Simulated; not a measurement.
# Dielectric response of BN (110) films, part 5 of 6

Wanted: ε of zincblende BN (110) by finite fields on slabs, and the band edges against the vacuum where run.

Plane-wave DFT, PBEsol, built-in PAW (the session's first sound run).

So far, gap on the k-mesh (eV): step 2 (relaxation, 10 atoms, units 5) 2.12; step 23 (relaxing the film, 18 atoms, units 9) 2.40; step 24 (the relaxed film, single point, 18 atoms, units 9) 2.40; step 25 (atoms held, 18 atoms, units 9, field 0.05 V/Å) 2.36; step 26 (atoms held, 18 atoms, units 9, field -0.05 V/Å) 2.36.

## Step 27: Response with the atoms held, 18 atoms, units 9

This step: plane-wave DFT, PBEsol, built-in PAW; response to a field along the normal, atoms held.

Local field over the applied field, running mean. From the potentials at -0.05 and 0.05 V/Å; running mean over 1.278 Å, taken twice. Local field over applied field against z:

z (Å), local field over applied field and a bar from the least value:
```
      4.5      1.000 ##############################
      5.0      0.999 ##############################
      5.5      0.997 ##############################
      6.0      0.991 ##############################
      6.5      0.971 #############################
      7.0      0.919 ###########################
      7.5      0.807 #######################
      8.0      0.626 ################
      8.5      0.419 #########
      9.0      0.256 ###
      9.5      0.179 
     10.0      0.173 
     10.5      0.189 #
     11.0      0.199 #
     11.5      0.201 #
     12.0      0.203 #
     12.5      0.206 #
     13.0      0.210 #
     13.5      0.212 ##
     14.0      0.213 ##
     14.5      0.212 ##
     15.0      0.211 #
     15.5      0.208 #
     16.0      0.204 #
     16.5      0.202 #
     17.0      0.200 #
     17.5      0.195 #
     18.0      0.180 
     18.5      0.170 
     19.0      0.210 #
     19.5      0.336 ######
     20.0      0.532 #############
     20.5      0.732 ####################
     21.0      0.878 ##########################
     21.5      0.954 ############################
     22.0      0.984 #############################
     22.5      0.995 ##############################
     23.0      0.999 ##############################
     23.5      1.000 ##############################
     24.0      1.000 ##############################
```

The induced dipole is that of a conductor 9.82 Å thick.

## Step 28: Relaxation, 24 atoms, units 12

This step: plane-wave DFT, PBEsol, built-in PAW.

System of this step: BN (110), 12 units. The cell holds 24 atoms: 12 B and 12 N. Its edges and angles: a = 2.556 Å, b = 3.615 Å, c = 32.059 Å, α = 90.0°, β = 90.0°, γ = 90.0°. It derives from BN (zincblende BN). Vacuum lies along c.

The next thickness, treated alike, so that differences show the interior and the faces cancel.

The input, input.yaml:

```yaml
crystal:
  lattice:
    - [2.55619101, 0.0, 0.0]
    - [0.0, 3.615, 0.0]
    - [0.0, 0.0, 32.0590505769]
  atoms:
    - { symbol: B, position: [0.5, 0.5, 0.2807319567] }
    - { symbol: "N", position: [0.0, 0.75, 0.2807319567] }
    - { symbol: B, position: [0.0, 0.0, 0.3205988737] }
    - { symbol: "N", position: [0.5, 0.25, 0.3205988737] }
    - { symbol: B, position: [0.5, 0.5, 0.3604657907] }
    - { symbol: "N", position: [0.0, 0.75, 0.3604657907] }
    - { symbol: B, position: [0.0, 0.0, 0.4003327076] }
    - { symbol: "N", position: [0.5, 0.25, 0.4003327076] }
    - { symbol: B, position: [0.5, 0.5, 0.4401996246] }
    - { symbol: "N", position: [0.0, 0.75, 0.4401996246] }
    - { symbol: B, position: [0.0, 0.0, 0.4800665415] }
    - { symbol: "N", position: [0.5, 0.25, 0.4800665415] }
    - { symbol: B, position: [0.5, 0.5, 0.5199334585] }
    - { symbol: "N", position: [0.0, 0.75, 0.5199334585] }
    - { symbol: B, position: [0.0, 0.0, 0.5598003754] }
    - { symbol: "N", position: [0.5, 0.25, 0.5598003754] }
    - { symbol: B, position: [0.5, 0.5, 0.5996672924] }
    - { symbol: "N", position: [0.0, 0.75, 0.5996672924] }
    - { symbol: B, position: [0.0, 0.0, 0.6395342093] }
    - { symbol: "N", position: [0.5, 0.25, 0.6395342093] }
    - { symbol: B, position: [0.5, 0.5, 0.6794011263] }
    - { symbol: "N", position: [0.0, 0.75, 0.6794011263] }
    - { symbol: B, position: [0.0, 0.0, 0.7192680433] }
    - { symbol: "N", position: [0.5, 0.25, 0.7192680433] }
kpoints:
  mp_grid: { grid: [10, 8, 1] }
hamiltonian:
  xc: pbesol
scf:
  occupations: { method: fixed }
  convergence: { dr2_threshold: 1.0e-09 }
efield:
  axis: 3
  dipole_correction: true
  ramp_position: 0.97
  ramp_width: 0.06
relax:
  f_tol: 0.003
  max_steps: 100
output:
  write_potential: true
  write_density: true
  volumetric_format: npy
```

Started as:

```
> dft run input.yaml --threads 4 --pin off --max-ram 16384MiB --backend cpu --events-out ev --progress --plain --runs-dir out
```

Numbers of over 12 decimals in the logs are rounded to 6 here.

Output:

```text
[...]
Crystal: 24 atoms, lattice volume = 296.246 Å³
Basis set: ecut = 420 eV, 5827 PW (Γ), exchange–correlation on 36×50×432 points (8 copies of the dense FFT grid, shifted against one another)
Bands: 72, of which v1, the nominal top of the filled ones, is band 48 counted from 1 (47 counted from 0)
Symmetry: 2 space group operations
[...]
- { symbol: B, position: [0.5, 0.496610, 0.599443] }
    - { symbol: N, position: [0.0, 0.746584, 0.599424] }
    - { symbol: B, position: [0.0, -0.00105661, 0.638730] }
    - { symbol: N, position: [0.5, 0.247999, 0.639038] }
    - { symbol: B, position: [0.5, 0.499394, 0.680527] }
    - { symbol: N, position: [0.0, 0.741943, 0.679796] }
    - { symbol: B, position: [0.0, 0.048418, 0.711732] }
    - { symbol: N, position: [0.5, 0.232033, 0.718399] }
[key lines of the parts left out:]
SCF converged after 7 iterations
Free energy (F): -6402.412957 eV
Fermi energy:    1.916190 eV
Dipole field:    D = 0.000000 V/Å  (p = 0.000000 e·Å, saw-weighted, corrected)
Work function:   Φ+ = 6.7235 eV   Φ− = 6.7235 eV
```

The job ended after 2.3 min (4 threads of Arm Neoverse V1, shared host; peak memory 1 GiB).

The relaxation took 7 steps and lowered the energy by 2.1 eV; the largest force on the free atoms ends at 0.0014 eV/Å.

The gap is 2.44 eV, with the valence edge 6.72 eV and the conduction edge 4.28 eV under the upper vacuum level.

## Step 29: The relaxed film, single point, 24 atoms, units 12

The next thickness, treated alike, so that differences show the interior and the faces cancel.

The input, input.yaml:

```yaml
crystal:
  lattice:
    - [2.55619101, 0.0, 0.0]
    - [0.0, 3.615, 0.0]
    - [0.0, 0.0, 32.0590505769]
  atoms:
    - { symbol: B, position: [0.5, 0.5484177673, 0.2882676674] }
    - { symbol: "N", position: [0.0, 0.7320334229, 0.2816014059] }
    - { symbol: B, position: [0.0, -0.00060642, 0.3194728068] }
    - { symbol: "N", position: [0.5, 0.2419433562, 0.3202043382] }
    - { symbol: B, position: [0.5, 0.4989433659, 0.361269759] }
    - { symbol: "N", position: [0.0, 0.7479985974, 0.3609617392] }
    - { symbol: B, position: [0.0, -0.0033902132, 0.4005567815] }
    - { symbol: "N", position: [0.5, 0.246583877, 0.4005761687] }
    - { symbol: B, position: [0.5, 0.4971984236, 0.4404004024] }
    - { symbol: "N", position: [0.0, 0.7469946937, 0.4404151419] }
    - { symbol: B, position: [0.0, -0.0030194748, 0.4801314167] }
    - { symbol: "N", position: [0.5, 0.2469024848, 0.4801085328] }
    - { symbol: B, position: [0.5, 0.4969805284, 0.5198685837] }
    - { symbol: "N", position: [0.0, 0.7469024874, 0.5198914669] }
    - { symbol: B, position: [0.0, -0.0028015679, 0.5595995979] }
    - { symbol: "N", position: [0.5, 0.2469947029, 0.5595848575] }
    - { symbol: B, position: [0.5, 0.4966098031, 0.5994432188] }
    - { symbol: "N", position: [0.0, 0.7465838931, 0.5994238304] }
    - { symbol: B, position: [0.0, -0.0010566104, 0.6387302412] }
    - { symbol: "N", position: [0.5, 0.2479986209, 0.63903826] }
    - { symbol: B, position: [0.5, 0.4993936094, 0.6805271937] }
    - { symbol: "N", position: [0.0, 0.7419433872, 0.6797956615] }
    - { symbol: B, position: [0.0, 0.0484178047, 0.7117323335] }
    - { symbol: "N", position: [0.5, 0.2320334605, 0.7183985945] }
kpoints:
  mp_grid: { grid: [10, 8, 1] }
hamiltonian:
  xc: pbesol
scf:
  occupations: { method: fixed }
  convergence: { dr2_threshold: 1.0e-09 }
efield:
  axis: 3
  dipole_correction: true
  ramp_position: 0.97
  ramp_width: 0.06
output:
  eigenvalues: true
  write_potential: true
  write_density: true
  volumetric_format: npy
```

Output:

```text
[...]
Crystal: 24 atoms, lattice volume = 296.246 Å³
Basis set: ecut = 420 eV, 5827 PW (Γ)
Bands: 72, of which v1, the nominal top of the filled ones, is band 48 counted from 1 (47 counted from 0)
Symmetry: 2 space group operations
k-points: 30 of 80 (time reversal used)
[...]
k-point 0: bands = [... 44 lower, 1.3746, 1.5313, 1.8627, 1.9162, 6.1617, 6.7231, 7.2972, 7.5666, ... 20 higher]
  k-point 1: bands = [... 44 lower, 1.1129, 1.2222, 1.7979, 1.8854, 6.3155, 6.7789, 7.2751, 7.6315, ... 20 higher]
  k-point 2: bands = [... 44 lower, 0.5484, 0.6684, 1.7264, 1.7327, 6.6304, 6.8078, 7.3610, 7.9740, ... 20 higher]
  k-point 29: bands = [... 44 lower, -0.4874, -0.4874, 1.8246, 1.8246, 5.9971, 5.9971, 10.6375, 10.6375, ... 20 higher]
[key lines of the parts left out:]
SCF converged after 9 iterations
Free energy (F): -6402.412960 eV
Fermi energy:    1.916231 eV
Dipole field:    D = -0.000001 V/Å  (p = -0.000002 e·Å, saw-weighted, corrected)
Work function:   Φ+ = 6.7234 eV   Φ− = 6.7234 eV
```

Wall time 35 s (4 threads); peak memory 1.1 GiB.

The gap is 2.44 eV, with the valence edge 6.72 eV and the conduction edge 4.28 eV under the upper vacuum level.

## Step 30: Single point, 24 atoms, units 12, field 0.05 V/Å

input.yaml, as its differences from that of step 29:

```diff
@@ -36,3 +36,3 @@
   occupations: { method: fixed }
-  convergence: { dr2_threshold: 1.0e-09 }
+  convergence: { dr2_threshold: 1.0e-10 }
 efield:
@@ -42,4 +42,4 @@
   ramp_width: 0.06
+  amplitude: 0.05
 output:
-  eigenvalues: true
   write_potential: true
```

Output:

```text
[...]
Crystal: 24 atoms, lattice volume = 296.246 Å³
Basis set: ecut = 420 eV, 5827 PW (Γ)
Bands: 72, of which v1, the nominal top of the filled ones, is band 48 counted from 1 (47 counted from 0)
Symmetry: 2 space group operations
k-points: 30 of 80 (time reversal used)
[...]
k-point 0: bands = [... 44 lower, 1.3732, 1.5359, 1.8263, 1.9533, 6.1588, 6.7229, 7.2831, 7.5611, ... 20 higher]
  k-point 1: bands = [... 44 lower, 1.1107, 1.2284, 1.7677, 1.9161, 6.3115, 6.7786, 7.2679, 7.6282, ... 20 higher]
  k-point 2: bands = [... 44 lower, 0.5485, 0.6701, 1.6654, 1.7939, 6.6122, 6.8228, 7.3597, 7.9705, ... 20 higher]
  k-point 29: bands = [... 44 lower, -0.5069, -0.4630, 1.7543, 1.8948, 5.9250, 6.0690, 10.5892, 10.6851, ... 20 higher]
[key lines of the parts left out:]
SCF converged after 13 iterations
Free energy (F): -6402.413778 eV
Fermi energy:    1.953299 eV
Dipole field:    D = 0.019983 V/Å  (p = 0.032716 e·Å, saw-weighted, corrected)
```

Elapsed: 41 s, on 4 threads; peak memory 1.1 GiB.

The dipole is 0.0327 e·Å, and the gap on the mesh 2.336 eV.

## Step 31: Single point, 24 atoms, units 12, field -0.05 V/Å

input.yaml, as its differences from that of step 30:

```diff
@@ -42,3 +42,3 @@
   ramp_width: 0.06
-  amplitude: 0.05
+  amplitude: -0.05
 output:
```

Output:

```text
[...]
Crystal: 24 atoms, lattice volume = 296.246 Å³
Basis set: ecut = 420 eV, 5827 PW (Γ)
Bands: 72, of which v1, the nominal top of the filled ones, is band 48 counted from 1 (47 counted from 0)
Symmetry: 2 space group operations
k-points: 30 of 80 (time reversal used)
[...]
k-point 0: bands = [... 44 lower, 1.3732, 1.5359, 1.8263, 1.9533, 6.1587, 6.7229, 7.2831, 7.5612, ... 20 higher]
  k-point 1: bands = [... 44 lower, 1.1107, 1.2284, 1.7677, 1.9161, 6.3115, 6.7786, 7.2679, 7.6283, ... 20 higher]
  k-point 2: bands = [... 44 lower, 0.5485, 0.6701, 1.6654, 1.7939, 6.6122, 6.8228, 7.3597, 7.9705, ... 20 higher]
  k-point 29: bands = [... 44 lower, -0.5069, -0.4630, 1.7543, 1.8948, 5.9250, 6.0690, 10.5892, 10.6851, ... 20 higher]
[key lines of the parts left out:]
SCF converged after 12 iterations
Free energy (F): -6402.413778 eV
Fermi energy:    1.953297 eV
Dipole field:    D = -0.019984 V/Å  (p = -0.032717 e·Å, saw-weighted, corrected)
```

Run time: 40 s. Hardware: 4 threads; peak memory 1.1 GiB.

The dipole is -0.0327 e·Å, and the gap on the mesh 2.336 eV.

## Step 32: Response with the atoms held, 24 atoms, units 12

This step: plane-wave DFT, PBEsol, built-in PAW; response to a field along the normal, atoms held.

Local field over the applied field, running mean. From the potentials at -0.05 and 0.05 V/Å; running mean over 1.278 Å, taken twice. Local field over applied field against z:

```csv
z (Å),local field over applied field
5,0.999
6,0.991
7,0.920
8,0.628
9,0.257
10,0.173
11,0.199
12,0.203
13,0.211
14,0.214
15,0.215
16,0.215
17,0.215
18,0.214
19,0.211
20,0.203
21,0.199
22,0.174
23,0.243
24,0.604
25,0.911
26,0.990
27,0.999
```

The induced dipole is that of a conductor 12.81 Å thick.

## Step 33: Relaxing in the field, 24 atoms, units 12, field 0.05 V/Å

This step: plane-wave DFT, PBEsol, built-in PAW.

The same pair of relaxations in the field for this thickness.

input.yaml, as its differences from that of step 31:

```diff
@@ -42,3 +42,6 @@
   ramp_width: 0.06
-  amplitude: -0.05
+  amplitude: 0.05
+relax:
+  f_tol: 0.0006
+  max_steps: 70
 output:
```

Output:

```text
[...]
Crystal: 24 atoms, lattice volume = 296.246 Å³
Basis set: ecut = 420 eV, 5827 PW (Γ), exchange–correlation on 36×50×432 points (8 copies of the dense FFT grid, shifted against one another)
Bands: 72, of which v1, the nominal top of the filled ones, is band 48 counted from 1 (47 counted from 0)
Symmetry: 2 space group operations
k-points: 30 of 80 (time reversal used)
[...]
- { symbol: N, position: [0.5, 0.247049, 0.559576] }
    - { symbol: B, position: [0.5, 0.496713, 0.599451] }
    - { symbol: N, position: [0.0, 0.746683, 0.599416] }
    - { symbol: B, position: [0.0, -0.000905921, 0.638739] }
    - { symbol: N, position: [0.5, 0.248158, 0.639029] }
    - { symbol: B, position: [0.5, 0.499615, 0.680538] }
    - { symbol: N, position: [0.0, 0.742192, 0.679790] }
    - { symbol: B, position: [0.0, 0.048689, 0.711746] }
    - { symbol: N, position: [0.5, 0.232315, 0.718385] }
[key lines of the parts left out:]
SCF converged after 6 iterations
Free energy (F): -6402.413854 eV
Fermi energy:    1.935371 eV
Dipole field:    D = 0.021930 V/Å  (p = 0.035902 e·Å, saw-weighted, corrected)
```

Run time: 83 s. Hardware: 4 threads; peak memory 0.98 GiB; 5.4 min of CPU time.

The relaxation took 4 steps and lowered the energy by 8.0e-5 eV; the largest force on the free atoms ends at 4.5e-4 eV/Å.

The dipole is 0.0359 e·Å, and the gap on the mesh 2.379 eV.

## Step 34: Field on, atoms free, 24 atoms, units 12, field -0.05 V/Å

The opposite sign, again from the field-free geometry; the difference of the two cancels what relaxes without a field.

input.yaml, as its differences from that of step 33:

```diff
@@ -42,3 +42,3 @@
   ramp_width: 0.06
-  amplitude: 0.05
+  amplitude: -0.05
 relax:
```

Output:

```text
[...]
Crystal: 24 atoms, lattice volume = 296.246 Å³
Basis set: ecut = 420 eV, 5827 PW (Γ), exchange–correlation on 36×50×432 points (8 copies of the dense FFT grid, shifted against one another)
Bands: 72, of which v1, the nominal top of the filled ones, is band 48 counted from 1 (47 counted from 0)
Symmetry: 2 space group operations
k-points: 30 of 80 (time reversal used)
[...]
- { symbol: N, position: [0.5, 0.246914, 0.559594] }
    - { symbol: B, position: [0.5, 0.496494, 0.599436] }
    - { symbol: N, position: [0.0, 0.746459, 0.599431] }
    - { symbol: B, position: [0.0, -0.00119714, 0.638719] }
    - { symbol: N, position: [0.5, 0.247849, 0.639050] }
    - { symbol: B, position: [0.5, 0.499179, 0.680516] }
    - { symbol: N, position: [0.0, 0.741738, 0.679801] }
    - { symbol: B, position: [0.0, 0.048181, 0.711721] }
    - { symbol: N, position: [0.5, 0.231804, 0.718418] }
[key lines of the parts left out:]
SCF converged after 6 iterations
Free energy (F): -6402.413854 eV
Fermi energy:    1.935371 eV
Dipole field:    D = -0.021930 V/Å  (p = -0.035903 e·Å, saw-weighted, corrected)
```

Wall time 83 s (4 threads); peak memory 0.98 GiB.

The relaxation took 4 steps and lowered the energy by 8.0e-5 eV; the largest force on the free atoms ends at 4.5e-4 eV/Å.

The dipole is -0.0359 e·Å, and the gap on the mesh 2.379 eV.

## Step 35: Response with the atoms relaxed, 24 atoms, units 12

This step: plane-wave DFT, PBEsol, built-in PAW; response to a field along the normal, atoms relaxed.

Local field over the applied field, running mean. From the potentials at -0.05 and 0.05 V/Å; running mean over 1.278 Å, taken twice. Local field over applied field against z:

```csv
z (Å),local field over applied field
5,0.999
6,0.991
7,0.916
8,0.596
9,0.227
10,0.0237
11,0.129
12,0.134
13,0.140
14,0.141
15,0.140
16,0.142
17,0.140
18,0.141
19,0.140
20,0.133
21,0.131
22,0.0241
23,0.205
24,0.573
25,0.903
26,0.990
27,0.999
```

The induced dipole is that of a conductor 14.06 Å thick.

## Step 36: Relaxing the film, 32 atoms, units 16

This step: plane-wave DFT, PBEsol, built-in PAW.

System of this step: BN (110), 16 units. The cell holds 32 atoms: 16 B and 16 N. Its edges and angles: a = 2.556 Å, b = 3.615 Å, c = 37.171 Å, α = 90.0°, β = 90.0°, γ = 90.0°. It derives from BN (zincblende BN). Vacuum lies along c.

The next thickness, treated alike, so that differences show the interior and the faces cancel.

The input, input.yaml:

```yaml
crystal:
  lattice:
    - [2.55619101, 0.0, 0.0]
    - [0.0, 3.615, 0.0]
    - [0.0, 0.0, 37.1714326049]
  atoms:
    - { symbol: B, position: [0.5, 0.5, 0.2421214188] }
    - { symbol: "N", position: [0.0, 0.75, 0.2421214188] }
    - { symbol: B, position: [0.0, 0.0, 0.2765052296] }
    - { symbol: "N", position: [0.5, 0.25, 0.2765052296] }
    - { symbol: B, position: [0.5, 0.5, 0.3108890404] }
    - { symbol: "N", position: [0.0, 0.75, 0.3108890404] }
    - { symbol: B, position: [0.0, 0.0, 0.3452728513] }
    - { symbol: "N", position: [0.5, 0.25, 0.3452728513] }
    - { symbol: B, position: [0.5, 0.5, 0.3796566621] }
    - { symbol: "N", position: [0.0, 0.75, 0.3796566621] }
    - { symbol: B, position: [0.0, 0.0, 0.4140404729] }
    - { symbol: "N", position: [0.5, 0.25, 0.4140404729] }
    - { symbol: B, position: [0.5, 0.5, 0.4484242838] }
    - { symbol: "N", position: [0.0, 0.75, 0.4484242838] }
    - { symbol: B, position: [0.0, 0.0, 0.4828080946] }
    - { symbol: "N", position: [0.5, 0.25, 0.4828080946] }
    - { symbol: B, position: [0.5, 0.5, 0.5171919054] }
    - { symbol: "N", position: [0.0, 0.75, 0.5171919054] }
    - { symbol: B, position: [0.0, 0.0, 0.5515757162] }
    - { symbol: "N", position: [0.5, 0.25, 0.5515757162] }
    - { symbol: B, position: [0.5, 0.5, 0.5859595271] }
    - { symbol: "N", position: [0.0, 0.75, 0.5859595271] }
    - { symbol: B, position: [0.0, 0.0, 0.6203433379] }
    - { symbol: "N", position: [0.5, 0.25, 0.6203433379] }
    - { symbol: B, position: [0.5, 0.5, 0.6547271487] }
    - { symbol: "N", position: [0.0, 0.75, 0.6547271487] }
    - { symbol: B, position: [0.0, 0.0, 0.6891109596] }
    - { symbol: "N", position: [0.5, 0.25, 0.6891109596] }
    - { symbol: B, position: [0.5, 0.5, 0.7234947704] }
    - { symbol: "N", position: [0.0, 0.75, 0.7234947704] }
    - { symbol: B, position: [0.0, 0.0, 0.7578785812] }
    - { symbol: "N", position: [0.5, 0.25, 0.7578785812] }
kpoints:
  mp_grid: { grid: [10, 8, 1] }
hamiltonian:
  xc: pbesol
scf:
  occupations: { method: fixed }
  convergence: { dr2_threshold: 1.0e-09 }
efield:
  axis: 3
  dipole_correction: true
  ramp_position: 0.97
  ramp_width: 0.06
relax:
  f_tol: 0.003
  max_steps: 100
output:
  write_potential: true
  write_density: true
  volumetric_format: npy
```

Output:

```text
[...]
Crystal: 32 atoms, lattice volume = 343.487 Å³
Basis set: ecut = 420 eV, 6753 PW (Γ), exchange–correlation on 36×50×500 points (8 copies of the dense FFT grid, shifted against one another)
Bands: 96, of which v1, the nominal top of the filled ones, is band 64 counted from 1 (63 counted from 0)
Symmetry: 2 space group operations
[...]
- { symbol: B, position: [-1.5183885932843449e-18, -0.000294639, 0.688199] }
    - { symbol: N, position: [0.5, 0.248766, 0.688468] }
    - { symbol: B, position: [0.5, 0.500137, 0.724249] }
    - { symbol: N, position: [-9.456807947551576e-19, 0.742709, 0.723618] }
    - { symbol: B, position: [-3.1209099750112383e-18, 0.049163, 0.751164] }
    - { symbol: N, position: [0.5, 0.232787, 0.756915] }
[key lines of the parts left out:]
SCF converged after 6 iterations
Free energy (F): -8537.757011 eV
Fermi energy:    3.213510 eV
Dipole field:    D = 0.000000 V/Å  (p = 0.000000 e·Å, saw-weighted, corrected)
Work function:   Φ+ = 6.7395 eV   Φ− = 6.7394 eV
```

Run time: 4.1 min. Hardware: 4 threads; peak memory 1.3 GiB; 16 min of CPU time.

Running mean over 1.278 Å of the planar mean; the ramp of the sawtooth is left out. The electron's electrostatic potential energy less the highest filled level by z:

```csv
z (Å),electron's electrostatic potential energy less the highest filled level (eV)
4,6.74
5,6.74
6,6.74
7,6.67
8,4.67
9,-7.05
10,-10.8
11,-8.84
12,-9.45
13,-9.38
14,-9.37
15,-9.41
16,-9.41
17,-9.40
18,-9.38
19,-9.39
20,-9.41
21,-9.40
22,-9.40
23,-9.38
24,-9.37
25,-9.49
26,-8.90
27,-10.4
28,-8.39
29,3.20
30,6.61
31,6.73
32,6.74
33,6.74
```

The relaxation took 7 steps and lowered the energy by 2.1 eV; the largest force on the free atoms ends at 9.3e-4 eV/Å.

The gap is 2.46 eV, with the valence edge 6.74 eV and the conduction edge 4.28 eV under the upper vacuum level.

(Part 5 of 6 ends here.)

[Logs are printed without paths, hosts, clocks, repeated set-up lines and the standing remarks that a program may print on its own settings, such as how far it seeks lower states.]

[Hosts, paths, dates, database ids (printed as entryN), source tags and the programs' standing remarks are cut or masked in the printed files.]

[Maps of the electrostatic potential energy from the program leave out the sawtooth potential of an applied field or a dipole correction, so their vacuum need not be flat; planar profiles and work functions include it.]
